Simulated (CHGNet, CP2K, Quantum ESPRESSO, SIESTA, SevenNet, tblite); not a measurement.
# Bulk modulus two ways: random zinc-blende (B, In, Al)As solid solution (64 atoms), QE, PBE

The cell holds 64 atoms (10 B, 32 As, 11 Al and 11 In). Recipe: zinc-blende lattice (a = 5.499 Å, the mean of the end members), 2 x 2 x 2 cells, metal sites filled at random with 10 B, 11 In, 11 Al; every coordinate displaced by a Gaussian of 0.05 Å. Then the atoms were relaxed with SevenNet 0 in the fixed cell.

Calculated with Quantum ESPRESSO 7.5: PBE; plane waves, SSSP efficiency, 50/400 Ry; k-points Γ. The cell is scaled evenly by ±3 % in volume, with fractional positions held.

```
volume (Å³/atom)  energy less the middle row's (meV/atom)  pressure (GPa)
          20.162                                   21.393           6.990
          20.786                                    0.000           4.044
          21.409                                  -10.786           1.537
```

**Question.** Find the bulk modulus at the middle volume from the pressures and from the energies, and check the printed pressure against the slope of the energy (1 meV/Å³ = 0.16022 GPa).

Worked:

The step is h = 0.6236 Å³. From pressures: B = −V dP/dV = 20.786 × (6.990 − (1.537)) / (2 × 0.6236) = 90.9 GPa.

From energies: B = V d²E/dV² = 20.786 × (21.393 + (-10.786)) / 0.6236² = 567.0 meV/Å³ = 90.8 GPa.

Slope: P = −dE/dV = −(-10.786 − (21.393)) / (2 × 0.6236) = 25.8 meV/Å³ = 4.13 GPa, against 4.04 GPa printed.

The two moduli agree within 0 %.

A central difference over ±3 % overstates P by about B(1 + B′)(0.03)²/6, some 0.07 GPa for B′ = 4.

Limits: three points, a static cell at zero temperature, the cell shape held; the modulus is that at 4.0 GPa, not at zero pressure.

Measured cost of this study's runs, whether or not they are used above (Al11In11B10As32, 64 atoms), on shared hosts:

| program | run | level | k-mesh | hardware | runs | wall time |
| --- | --- | --- | --- | --- | --- | --- |
| Quantum ESPRESSO's pw.x | SCF | PBE | 1×1×1 | 4 MPI ranks of Arm Neoverse N1 | 3 | 3.9 to 4 min each |

[Logs are printed without paths, hosts, clocks, repeated set-up lines and the standing remarks that a program may print on its own settings, such as how far it seeks lower states.]

[Hosts, paths, dates, database ids (printed as entryN), source tags and the programs' standing remarks are cut or masked in the printed files.]
